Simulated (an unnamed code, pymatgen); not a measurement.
# K₃V: calculated diffraction lines

Space group Fm-3m (no. 225), a = 9.0226 Å.

| site | atom | x | y | z |
| --- | --- | --- | --- | --- |
| 4a | V | 0 | 0 | 0 |
| 4b | K | 1/2 | 0 | 0 |
| 8c | K | 1/4 | 3/4 | 3/4 |

A made-up structure: cell and coordinates come from a PBEsol relaxation of a made-up starting structure.

Q: Which lines appear with X-rays of λ = 0.3542 Å between 1° and 20°, and how strong are they (lines of intensity 1 or more; no thermal factor)?

```
2θ (°)   d (Å)      I       hkl
 6.365  3.1900  100.0       220
 9.006  2.2557   18.9       400
11.036  1.8417   40.6       422
12.750  1.5950   12.8       440
14.262  1.4266   17.7       620
15.632  1.3023    4.3       444
16.893  1.2057   19.8       642
18.069  1.1278    1.9       800
19.175  1.0633    9.4  822, 660
```

The strongest lines are 220 at 6.37°, 422 at 11.04° and 642 at 16.89°. Calculated with pymatgen: kinematic powder X-ray diffraction, neutral independent atoms without anomalous dispersion, Lorentz-polarisation factor of an unpolarised beam without monochromator.

Intensity goes as |F|² × multiplicity × Lorentz-polarisation factor, with F = Σ f exp(−B s²) × Σ exp 2πi(hx + ky + lz) over the elements, s = sin θ/λ (f in electrons):

| hkl | s (Å⁻¹) | V: f·T × phase sum | K: f·T × phase sum | abs F | m | LP | I |
| --- | --- | --- | --- | --- | --- | --- | --- |
| 220 | 0.157 | 18.45 × (4.00) | 15.05 × (12.00) | 254.3 | 12 | 645.9 | 100.0 |
| 440 | 0.313 | 13.64 × (4.00) | 10.74 × (12.00) | 183.4 | 12 | 159.3 | 12.8 |
| 422 | 0.271 | 14.79 × (4.00) | 11.69 × (12.00) | 199.5 | 24 | 213.3 | 40.6 |

For 220, |F| is 100 % of what all atoms in phase would give; for 440 it is 100 %.

Give the powder pattern for neutrons of λ = 2.0775 Å, 2θ from 0° to 150° (lines of intensity 0.5 or more; isotropic B of 1.02 Å² (V) and 0.78 Å² (K)).

| 2θ (°) | d (Å) | I | hkl |
| --- | --- | --- | --- |
| 23.004 | 5.2092 | 25.5 | 111 |
| 26.624 | 4.5113 | 14.4 | 200 |
| 38.007 | 3.1900 | 100.0 | 220 |
| 44.895 | 2.7204 | 21.3 | 311 |
| 47.008 | 2.6046 | 6.5 | 222 |
| 54.840 | 2.2557 | 25.6 | 400 |
| 60.242 | 2.0699 | 12.7 | 331 |
| 61.977 | 2.0175 | 12.1 | 420 |
| 68.667 | 1.8417 | 70.8 | 422 |
| 73.485 | 1.7364 | 12.3 | 511, 333 |
| 81.273 | 1.5950 | 27.8 | 440 |
| 85.860 | 1.5251 | 15.0 | 531 |
| 87.381 | 1.5038 | 9.2 | 442, 600 |
| 93.460 | 1.4266 | 47.4 | 620 |
| 98.040 | 1.3759 | 6.5 | 533 |
| 99.577 | 1.3602 | 6.5 | 622 |
| 105.808 | 1.3023 | 14.4 | 444 |
| 110.606 | 1.2634 | 12.2 | 711, 551 |
| 112.238 | 1.2512 | 6.1 | 640 |
| 118.979 | 1.2057 | 84.8 | 642 |
| 124.333 | 1.1746 | 18.6 | 731, 553 |
| 134.151 | 1.1278 | 11.6 | 800 |
| 140.903 | 1.1023 | 7.3 | 733 |
| 143.378 | 1.0942 | 15.3 | 820, 644 |

The strongest lines are 220 at 38.01°, 642 at 118.98° and 422 at 68.67°. These are simulated lines (pymatgen; kinematic powder neutron diffraction, constant wavelength, bound coherent scattering lengths of natural elements, Lorentz factor 1/(sin² θ cos θ), nuclear scattering alone).

Intensity goes as |F|² × multiplicity × Lorentz factor, with F = Σ b exp(−B s²) × Σ exp 2πi(hx + ky + lz) over the elements, s = sin θ/λ (b in fm):

| hkl | s (Å⁻¹) | V: b·T × phase sum | K: b·T × phase sum | abs F | m | L | I |
| --- | --- | --- | --- | --- | --- | --- | --- |
| 220 | 0.157 | -0.37 × (4.00) | 3.60 × (12.00) | 41.7 | 12 | 10.0 | 100.0 |
| 311 | 0.184 | -0.37 × (4.00) | 3.57 × (-4.00) | 15.8 | 24 | 7.4 | 21.3 |
| 331 | 0.242 | -0.36 × (4.00) | 3.51 × (-4.00) | 15.5 | 24 | 4.6 | 12.7 |

For 220, |F| is 93 % of what all atoms in phase would give; for 331 it is 36 %.

Scattering powers: V Z = 23, b = -0.3824 fm and K Z = 19, b = 3.67 fm. V scatters neutrons with a negative length.

Run times and hardware (K3V), all on 4 threads of Arm Neoverse V1, shared host:

| program | run | level | atoms | k-mesh | cutoff | wall time |
| --- | --- | --- | --- | --- | --- | --- |
| pymatgen | X-ray powder pattern | – | – | – | – | 2.1 s |
| pymatgen | neutron powder pattern | – | – | – | – | 1.7 s |
| unnamed code | cell relaxation | PBEsol, spin-polarised | 4 | 6×6×6 | 420 eV | 15 s |

[Logs are printed without paths, hosts, clocks, repeated set-up lines and the standing remarks that a program may print on its own settings, such as how far it seeks lower states.]

[A formula made up here can match a known compound.]
